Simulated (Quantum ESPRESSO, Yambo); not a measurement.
# SiSnCl2 (chair-type functionalised monolayer): Bethe-Salpeter spectra with Yambo, part 3 of 3

Aim: the absorption spectrum of SiSnCl2 (chair-type functionalised monolayer) with electron-hole interaction, and what each part of the kernel does.

Quantum ESPRESSO 7.5 and Yambo 5.3.0; PBE and many-body steps on it, plane waves. Known limits of the many-body steps: not at the basis limit; no spin-orbit coupling; bindings not settled in the k mesh.

So far. Step 10 (Finite momentum (q 3)): The lowest state lies at 1.603 eV.

## 12. Solver that the build lacks

Level of this step: Bethe-Salpeter equation on PBE with a scissors shift, plane waves, norm-conserving pseudopotentials (Yambo).

Contents of bse9.in:

```
optics
bss
bse
em1s
dipoles
rim_cut
rim_w
RandQpts= 3000000
RandGvec= 100 RL
CUTGeo= "slab z"
RandGvecW= 9 RL
Chimod= "HARTREE"
BSKmod= "SEX"
BSEmod= "resonant"
BSSmod= "s"
BSENGexx= 30 Ry
BSENGBlk= 5.5 Ry
% BSEQptR
 1 | 1 |
%
% BSEBands
 17 | 22 |
%
% BEnRange
 0 | 4 | eV
%
% BDmRange
 0.1 | 0.1 | eV
%
BEnSteps= 81
% BLongDir
 1 | 0 | 0 |
%
% BndsRnXs
 1 | 62 |
%
NGsBlkXs= 5.5 Ry
% LongDrXs
 1 | 1 | 0 |
%
% KfnQP_E
 0.837 | 1.0 | 1.0 |
%
WRbsWF
```

On the command line:

```bash
$ OMP_NUM_THREADS=1 mpirun -n 4 yambo -F bse9.in -J bse9,bse2_W -C bse9 > bse9.log
```

Log:

```text
 Yambo, version 5.3.0

 [02] CORE Variables Setup
 =========================

  [... cell, symmetries and grids as in the set-up ...]

  [02.05] Energies & Occupations
  ==============================

  [X] === General ===
  [X] Electronic Temperature                        :  0.000000  0.000000 [eV K]
  [X] Bosonic    Temperature                        :  0.000000  0.000000 [eV K]
  [X] Finite Temperature mode                       : no
  [X] El. density                                   :  0.12481E+24 [cm-3]
  [X] Fermi Level                                   : -2.369720 [eV]

  [X] === Gaps and Widths ===
  [X] Conduction Band Min                           :  0.531231 [eV]
  [X] Valence Band Max                              :  0.000000 [eV]
  [X] Filled Bands                                  :  20
  [X] Empty Bands                                   :   21  110
  [X] Direct Gap                                    :  0.531231 [eV]
  [X] Direct Gap localized at k                     :  1
  [X] Indirect Gap                                  :  0.531231 [eV]
  [X] Indirect Gap between kpts                     :  1  1
  [X] Last valence band width                       :  1.537876 [eV]
  [X] 1st conduction band width                     :  2.977168 [eV]

 [03] Transferred momenta grid and indexing
 ==========================================

 IBZ Q-points                                      :   7
 BZ  Q-points                                      :   36

 K/Q-points units:
 rlu = crystal or reduced units; cc = cartesian coordinates; iku = interal k-units

 Q [1]          [rlu]:  0.000000  0.000000  0.000000
 Q [2]          [rlu]:  0.21422E-16  0.16667       0.0000
 Q [3]          [rlu]:  0.42845E-16  0.33333       0.0000
[...]
[K+QP] === Gaps and Widths ===
  [K+QP] Conduction Band Min                        :  1.368231 [eV]
  [K+QP] Valence Band Max                           :  0.000000 [eV]
  [K+QP] Filled Bands                               :  20
  [K+QP] Empty Bands                                :   21  110
  [K+QP] Direct Gap                                 :  1.368231 [eV]
  [K+QP] Direct Gap localized at k                  :  1
  [K+QP] Indirect Gap                               :  1.368231 [eV]
  [K+QP] Indirect Gap between kpts                  :  1  1
  [K+QP] Last valence band width                    :  1.537876 [eV]
  [K+QP] 1st conduction band width                  :  2.977168 [eV]

  [coarse-grid] Minimum Bare Gap        [ev]:  0.531231
  [coarse-grid] Minimum Gap Correction  [ev]:  0.837000

  Eqp @ K [1]
  -129.1716  -84.9750  -84.9300  -84.9300  -21.2455  -21.1352  -21.1352  -21.1076
  -21.10760 -15.69453 -14.35588  -9.39602  -5.61484  -3.31904  -3.11318  -3.11318
   -1.88647     -1.88647    -0.134972E-7   0.00000      1.36823      2.82682      4.20336      4.20336
[...]
Eqp @ K [2]
[...]
Eqp @ K [3]
[...]
Eqp @ K [4]
[...]
Eqp @ K [5]
[...]
Eqp @ K [6]
[...]
Eqp @ K [7]
[...]
6.45029   6.98705   8.81961   8.82364   9.37807   9.52923   9.61267  10.04660
   10.47066  10.55300  10.67426  10.91045  11.11712  11.12833  11.24794  11.64855

 [07] Dipoles
 ============

  [07.01] Setup: observables and procedures
  =========================================

  [WARNING] [r,Vnl^pseudo] included in position and velocity dipoles.

  [WARNING] In case H contains other non local terms, these are neglected

 [08] Static Dielectric Matrix
 =============================

    [09.01.05.03] Main kernel loop
    ==============================

    [09.01.05.04] Wave-Function Phases
    ==================================

    [BSE] WF phases found       :  74.60317 [o/o]

   [09.01.06] BSE solver(s) @q1
   ============================

 [12] Game Over & Game summary
```

The run ended normally, though the input holds a fault or crude settings.

The fault put into this input: solver that the build lacks.

## 13. Empty states on the mesh, 9×9×1 mesh, 43 bands

This step: Quantum ESPRESSO 7.5; DFT, PBE, plane waves, norm-conserving pseudopotentials.

Contents of pw.in:

```
&control
  calculation = 'nscf'
  prefix = 'x'
  outdir = 'o'
  pseudo_dir = 'pseudo'
/
&system
  ibrav = 0
  nat = 4
  ntyp = 3
  ecutwfc = 84.0
  nbnd = 43
  force_symmorphic = .true.
/
&electrons
  conv_thr = 1e-9
  electron_maxstep = 80
  diago_full_acc = .true.
  diago_thr_init = 5e-6
/
ATOMIC_SPECIES
  Si 28.085 Si.upf
  Sn 118.71 Sn.upf
  Cl 35.45 Cl.upf
CELL_PARAMETERS angstrom
  4.4132413676 0.0000000001 0.0000000000
  -2.2066206839 3.8219791373 0.0000000000
  0.0000000000 0.0000000000 19.0000000000
ATOMIC_POSITIONS crystal
  Si 0.3333333333 0.6666666667 0.5266985250
  Sn 0.6666666667 0.3333333333 0.4878884819
  Cl 0.3333333333 0.6666666667 0.6368861791
  Cl 0.6666666667 0.3333333333 0.3635478666
K_POINTS automatic
  9 9 1 0 0 0
```

On the command line:

```bash
$ OMP_NUM_THREADS=1 mpirun -n 4 pw.x -nk 4 -in pw.in > pw.out
```

Log:

```text
[banner, memory and clock lines left out]
Program PWSCF v.7.5 starts

     Atomic positions and unit cell read from directory:
     o/x.save/

     Message from routine setup:
     using ibrav=0 with symmetry is DISCOURAGED, use correct ibrav instead

     G-vector sticks info

     bravais-lattice index     =            0
     lattice parameter (alat)  =       8.3398  a.u.
     unit-cell volume          =    2162.6996 (a.u.)^3
     number of atoms/cell      =            4
     number of atomic types    =            3
     number of electrons       =        40.00
[...]
9.2269   9.6496  10.2467

          k =-0.0000 0.1283 0.0000 ( 28085 PWs)   bands (ev):

[...]
9.2641   9.9767  10.3859

          k =-0.0000 0.2566 0.0000 ( 28135 PWs)   bands (ev):

[...]
3.0314   3.5507   4.1339   4.4371   5.0215   5.4728   5.4910   6.1954
     6.6462   7.0222   7.6521   7.8348   7.8722   8.5245   9.1353   9.1532
     9.4055   9.5998  10.0806

          k =-0.0000 0.3849 0.0000 ( 28123 PWs)   bands (ev):

     [... further k-points ...]

     highest occupied, lowest unoccupied level (ev):    -2.3697   -1.8385

     XML data file, pseudopotentials, collected wavefunctions
```

Elapsed: 36 s, on 4 MPI ranks; peak memory 1 GiB.

Numbers from this step:

| Quantity | Value |
| --- | --- |
| gap | 0.5312 eV |
| k of the valence top | 0, 0, 0 |
| k of the conduction bottom | 0, 0, 0 |
| least direct gap | 0.5312 eV |
| k points computed | 12 |
| lowest point of the top converged band, above the valence top | 11.66 eV |

On this mesh the gap is 0.531 eV.

## 14. Conversion and set-up

This step: Yambo 5.3.0; conversion and set-up on PBE, plane waves, norm-conserving pseudopotentials.

On the command line:

```bash
$ (cd o/x.save; p2y > p2y.log; mv SAVE ../..); yambo > setup.log
```

Log:

```text
 Yambo, version 5.3.0

 [02] CORE Variables Setup
 =========================

  [02.01] Unit cells
  ==================

  Cell kind             :  HCP
  Atoms in the cell     :  Si  Sn  Cl
  number of Si atoms    :  1
  number of Sn atoms    :  1
  number of Cl atoms    :  2

  List of atomic masses
  Mass of Si    :  28.08500
  Mass of Sn    :  118.7100
  Mass of Cl    :  35.45000

  List of atomic coordinates    : [cc]
  Si1       : -0.54297E-09   4.8150       18.911      order 1
  Sn1       :   4.16991   2.40750  17.51754  order 2
[...]
K/Q-points units:
 rlu = crystal or reduced units; cc = cartesian coordinates; iku = interal k-units

 Q [ 1]         [rlu]:  0.000000  0.000000  0.000000
 Q [ 2]         [rlu]:  0.14282E-16  0.11111       0.0000
 Q [ 3]         [rlu]:  0.28563E-16  0.22222       0.0000
[...]
Q [ 8]         [rlu]:  0.111111  0.333333  0.000000
 Q [ 9]         [rlu]:  0.111111  0.444444  0.000000
 Q [10]         [rlu]:  0.222222  0.222222  0.000000
 Q [11]         [rlu]:  0.222222  0.333333  0.000000
 Q [12]         [rlu]:  0.333333  0.333333  0.000000

  [03.01] X indexes
  =================

   [03.01.01] Sigma indexes
   ========================

 [06] Game Over & Game summary
```

## 15. k mesh (9×9×1)

This step: Bethe-Salpeter equation on PBE with a scissors shift, plane waves, norm-conserving pseudopotentials.

Contents of bse10.in:

```
optics
bss
bse
em1s
dipoles
rim_cut
rim_w
RandQpts= 3000000
RandGvec= 100 RL
CUTGeo= "slab z"
RandGvecW= 9 RL
Chimod= "HARTREE"
BSKmod= "SEX"
BSEmod= "resonant"
BSSmod= "d"
BSENGexx= 30 Ry
BSENGBlk= 4 Ry
% BSEQptR
 1 | 1 |
%
% BSEBands
 17 | 24 |
%
% BEnRange
 0 | 5 | eV
%
% BDmRange
 0.1 | 0.1 | eV
%
BEnSteps= 101
% BLongDir
 1 | 0 | 0 |
%
% BndsRnXs
 1 | 43 |
%
NGsBlkXs= 4 Ry
% LongDrXs
 1 | 1 | 0 |
%
% KfnQP_E
 0.837 | 1.0 | 1.0 |
%
WRbsWF
```

On the command line:

```bash
$ OMP_NUM_THREADS=1 mpirun -n 4 yambo -F bse10.in -J bse10 -C bse10 > bse10.log
```

Log:

```text
 Yambo, version 5.3.0

 [02] CORE Variables Setup
 =========================

  [... cell, symmetries and grids as in the set-up ...]

  [02.05] Energies & Occupations
  ==============================

  [X] === General ===
  [X] Electronic Temperature                        :  0.000000  0.000000 [eV K]
  [X] Bosonic    Temperature                        :  0.000000  0.000000 [eV K]
  [X] Finite Temperature mode                       : no
  [X] El. density                                   :  0.12481E+24 [cm-3]
[...]
< -Wc [G = 5,G`=0] > 0.108472E-4  0.00000 * < -Wc [G = 6,G`=0] > 0.143560E-4  0.00000
     < -Wc [G = 7,G`=0] > 0.143564E-4  0.00000 * < -Wc [G = 8,G`=0] > 0.454872E-5  0.00000
     < -Wc [G = 9,G`=0] > 0.454888E-5  0.00000

    [09.01.05.04] Screened interaction header I/O
    =============================================

    [09.01.05.05] Main kernel loop
    ==============================

    [09.01.05.06] Wave-Function Phases
    ==================================

    [BSE] WF phases found       :  84.54861 [o/o]

   [09.01.06] BSE solver(s) @q1
   ============================

   [09.01.07] Diago Solver @q1
   ===========================

 [12] Game Over & Game summary
```

Numbers from this step:

```yaml
transitions_in_the_window: 1296
direct_gap_of_the_transition_levels: 1.368 eV
lowest_state: 0.8672 eV
first_strong_exciton_over_a_fiftieth_of_the_strongest_listed: 0.8672 eV
binding_of_the_lowest_state_below_the_direct_gap: 0.5010 eV
```

The lowest state lies at 0.867 eV, 0.501 eV under the direct gap.

The window of bands is narrower than in the first exciton run, so this row is not like for like with it.

## 16. Empty states on the mesh, 12×12×1 mesh, 43 bands

This step: Quantum ESPRESSO 7.5; DFT, PBE, plane waves, norm-conserving pseudopotentials.

Edit pw.in of step 13 so:

```diff
@@ -34,2 +34,2 @@
 K_POINTS automatic
-  9 9 1 0 0 0
+  12 12 1 0 0 0
```

On the command line:

```bash
$ OMP_NUM_THREADS=1 mpirun -n 4 pw.x -nk 4 -in pw.in > pw.out
```

Log:

```text
[banner, memory and clock lines left out]
Program PWSCF v.7.5 starts

     Atomic positions and unit cell read from directory:
     o/x.save/

     Message from routine setup:
     using ibrav=0 with symmetry is DISCOURAGED, use correct ibrav instead

     G-vector sticks info

     bravais-lattice index     =            0
     lattice parameter (alat)  =       8.3398  a.u.
     unit-cell volume          =    2162.6996 (a.u.)^3
     number of atoms/cell      =            4
     number of atomic types    =            3
     number of electrons       =        40.00
[...]
9.2269   9.6496  10.2467

          k =-0.0000 0.0962 0.0000 ( 28081 PWs)   bands (ev):

[...]
9.2495   9.8602  10.3336

          k =-0.0000 0.1925 0.0000 ( 28081 PWs)   bands (ev):

[...]
3.0430   3.5216   3.9256   4.2684   4.9714   5.2504   5.5323   6.0968
     6.5746   6.9876   7.1581   7.5363   8.0528   8.5840   8.9611   9.0164
     9.3048  10.0678  10.3832

          k =-0.0000 0.2887 0.0000 ( 28107 PWs)   bands (ev):

     [... further k-points ...]

     highest occupied, lowest unoccupied level (ev):    -2.3697   -1.8385

     XML data file, pseudopotentials, collected wavefunctions
```

Wall time 52 s (4 MPI ranks); peak memory 1 GiB; 3.5 min of CPU time.

This step gave:

```
gap                                                           : 0.5312 eV
k of the valence top                                          : 0, 0, 0
k of the conduction bottom                                    : 0, 0, 0
least direct gap                                              : 0.5312 eV
k points computed                                             : 19
lowest point of the top converged band, above the valence top : 11.66 eV
```

On this mesh the gap is 0.531 eV.

## 17. Conversion and set-up

This step: Yambo 5.3.0; conversion and set-up on PBE, plane waves, norm-conserving pseudopotentials.

On the command line:

```bash
$ (cd o/x.save; p2y > p2y.log; mv SAVE ../..); yambo > setup.log
```

Log:

```text
 Yambo, version 5.3.0

 [02] CORE Variables Setup
 =========================

  [02.01] Unit cells
  ==================

  Cell kind             :  HCP
  Atoms in the cell     :  Si  Sn  Cl
  number of Si atoms    :  1
  number of Sn atoms    :  1
  number of Cl atoms    :  2

  List of atomic masses
  Mass of Si    :  28.08500
  Mass of Sn    :  118.7100
  Mass of Cl    :  35.45000

  List of atomic coordinates    : [cc]
  Si1       : -0.54297E-09   4.8150       18.911      order 1
  Sn1       :   4.16991   2.40750  17.51754  order 2
[...]
rlu = crystal or reduced units; cc = cartesian coordinates; iku = interal k-units

 Q [ 1]         [rlu]:  0.000000  0.000000  0.000000
 Q [ 2]         [rlu]:  0.10711E-16  0.83333E-01   0.0000
 Q [ 3]         [rlu]:  0.21422E-16  0.16667       0.0000
[...]
Q [ 8]         [rlu]:  0.083333  0.083333  0.000000
 Q [ 9]         [rlu]:  0.083333  0.166667  0.000000
 Q [10]         [rlu]:  0.083333  0.250000  0.000000
     [... 7 further rows ...]
 Q [18]         [rlu]:  0.250000  0.333333  0.000000
 Q [19]         [rlu]:  0.333333  0.333333  0.000000

  [03.01] X indexes
  =================

   [03.01.01] Sigma indexes
   ========================

 [06] Game Over & Game summary
```

## 18. k mesh (12×12×1)

This step: Bethe-Salpeter equation on PBE with a scissors shift, plane waves, norm-conserving pseudopotentials.

bse11.in, as its differences from bse10.in of step 15:

```diff
@@ -21,6 +21,6 @@
 % BSEBands
- 17 | 24 |
+ 17 | 22 |
 %
 % BEnRange
- 0 | 5 | eV
+ 0 | 4 | eV
 %
@@ -29,3 +29,3 @@
 %
-BEnSteps= 101
+BEnSteps= 81
 % BLongDir
```

On the command line:

```bash
$ OMP_NUM_THREADS=1 mpirun -n 4 yambo -F bse11.in -J bse11 -C bse11 > bse11.log
```

Log:

```text
 Yambo, version 5.3.0

 [02] CORE Variables Setup
 =========================

  [... cell, symmetries and grids as in the set-up ...]

  [02.05] Energies & Occupations
  ==============================

  [X] === General ===
  [X] Electronic Temperature                        :  0.000000  0.000000 [eV K]
  [X] Bosonic    Temperature                        :  0.000000  0.000000 [eV K]
  [X] Finite Temperature mode                       : no
  [X] El. density                                   :  0.12481E+24 [cm-3]
[...]
< -Wc [G = 5,G`=0] > 0.290397E-5  0.00000 * < -Wc [G = 6,G`=0] > 0.111257E-4  0.00000
     < -Wc [G = 7,G`=0] > 0.111259E-4  0.00000 * < -Wc [G = 8,G`=0] > 0.217158E-5  0.00000
     < -Wc [G = 9,G`=0] > 0.217163E-5  0.00000

    [09.01.05.04] Screened interaction header I/O
    =============================================

    [09.01.05.05] Main kernel loop
    ==============================

    [09.01.05.06] Wave-Function Phases
    ==================================

    [BSE] WF phases found       :  88.01170 [o/o]

   [09.01.06] BSE solver(s) @q1
   ============================

   [09.01.07] Diago Solver @q1
   ===========================

 [12] Game Over & Game summary
```

This step gave:

| Item | Value |
| --- | --- |
| transitions in the window | 1152 |
| direct gap of the transition levels | 1.368 eV |
| lowest state | 0.8882 eV |
| first strong exciton (over a fiftieth of the strongest listed) | 0.8882 eV |
| binding of the lowest state below the direct gap | 0.4801 eV |

The lowest state lies at 0.888 eV, 0.480 eV under the direct gap.

The window of bands is narrower than in the first exciton run, so this row is not like for like with it.

## 19. The runs together

```csv
run,mesh,transitions,broadening (eV),direct gap (eV),lowest state (eV),binding (eV),tallest peak (eV),height
excitons,6×6×1,1008,0.1,1.368,0.891,0.477,0.90,143
levels from G0W0,6×6×1,288,0.1,1.368,0.893,0.475,0.90,141
triplet (no exchange term),6×6×1,288,0.1,1.368,0.861,0.508,-,-
beyond Tamm-Dancoff,6×6×1,288,0.1,1.368,0.892,0.476,0.90,135
finite momentum (q 2),6×6×1,288,0.1,-,1.212,-,3.65,0.771
finite momentum (q 3),6×6×1,288,0.1,-,1.603,-,3.65,0.526
RPA with local fields (no direct term),6×6×1,1008,0.1,1.368,-,-,1.40,131
k mesh (9×9×1),9×9×1,1296,0.1,1.368,0.867,0.501,0.90,65.8
k mesh (12×12×1),12×12×1,1152,0.1,1.368,0.888,0.480,0.90,41.9
```

## 20. What came out

```
excitons                               : lowest state 0.891 eV (not settled in the k mesh)
levels from G0W0                       : lowest state 0.893 eV (not settled in the k mesh)
triplet (no exchange term)             : lowest state 0.861 eV (not settled in the k mesh)
beyond Tamm-Dancoff                    : lowest state 0.892 eV (not settled in the k mesh)
finite momentum (q 2)                  : lowest state 1.212 eV (not settled in the k mesh)
finite momentum (q 3)                  : lowest state 1.603 eV (not settled in the k mesh)
RPA with local fields (no direct term) : tallest peak 1.4 eV
k mesh (9×9×1)                         : lowest state 0.867 eV (not settled in the k mesh)
k mesh (12×12×1)                       : lowest state 0.888 eV (not settled in the k mesh)
```

What this shows: On the 6×6×1 mesh the lowest exciton lies at 0.891 eV, 0.477 eV below the direct gap. Levels from G0W0, against «excitons (6×6×1)»: the lowest state stays within 0.01 eV (keys changed: BSEBands, BEnSteps, BEnRange, KfnQP_E and the band window). Triplet (no exchange term), against «excitons (6×6×1)»: the lowest state moves by −0.031 eV (keys changed: BSEBands, BSENGexx, BEnSteps, BEnRange and the band window). Triplets are dark. Beyond Tamm-Dancoff, against «excitons (6×6×1)»: the lowest state stays within 0.01 eV (keys changed: BSEBands, BSEmod, BEnSteps, BEnRange and the band window). Finite momentum (q 2), against «excitons (6×6×1)»: the lowest state moves by +0.321 eV (keys changed: BSEBands, BSEQptR, BEnSteps, BEnRange and the band window). Finite momentum (q 3), against «excitons (6×6×1)»: the lowest state moves by +0.712 eV (keys changed: BSEBands, BSEQptR, BEnSteps, BEnRange and the band window). RPA with local fields (no direct term), against «excitons (6×6×1)»: the tallest peak goes from 0.90 eV to 1.40 eV (keys changed: BSKmod, BSSmod and BSHayTrs). k mesh (9×9×1), against «excitons (6×6×1)»: the lowest state moves by −0.024 eV (keys changed: BndsRnXs, NGsBlkXs, BSEBands, BSENGBlk, BEnSteps, BEnRange, the mesh and the band window). k mesh (12×12×1), against «k mesh (9×9×1)»: the lowest state moves by +0.021 eV (keys changed: BSEBands, BEnSteps, BEnRange, the mesh and the band window). A rigid shift treats all transitions alike. In the G0W0 table the openings from the upper filled bands to the empty bands at the same k run from +0.81 to +1.95 eV (median +1.46), where the shift is +0.84 eV, so peaks stand off by such differences. Lines within a few meV of each other can be one level split by numerical noise, or distinct levels. Screening is static and electronic alone, and only transitions inside the band window count. The many-body steps are scalar-relativistic: spin-orbit coupling is not in them.

[Paths, hosts, dates, memory and timing lines, banners, echoed tables and standing remarks are left out of the program output.]

[Logs are printed without paths, hosts, clocks, repeated set-up lines and the standing remarks that a program may print on its own settings, such as how far it seeks lower states.]

[Runs of the session that timed out or met a known fault of the program may be left out.]

[Hosts, paths, dates, database ids (printed as entryN), source tags and the programs' standing remarks are cut or masked in the printed files.]
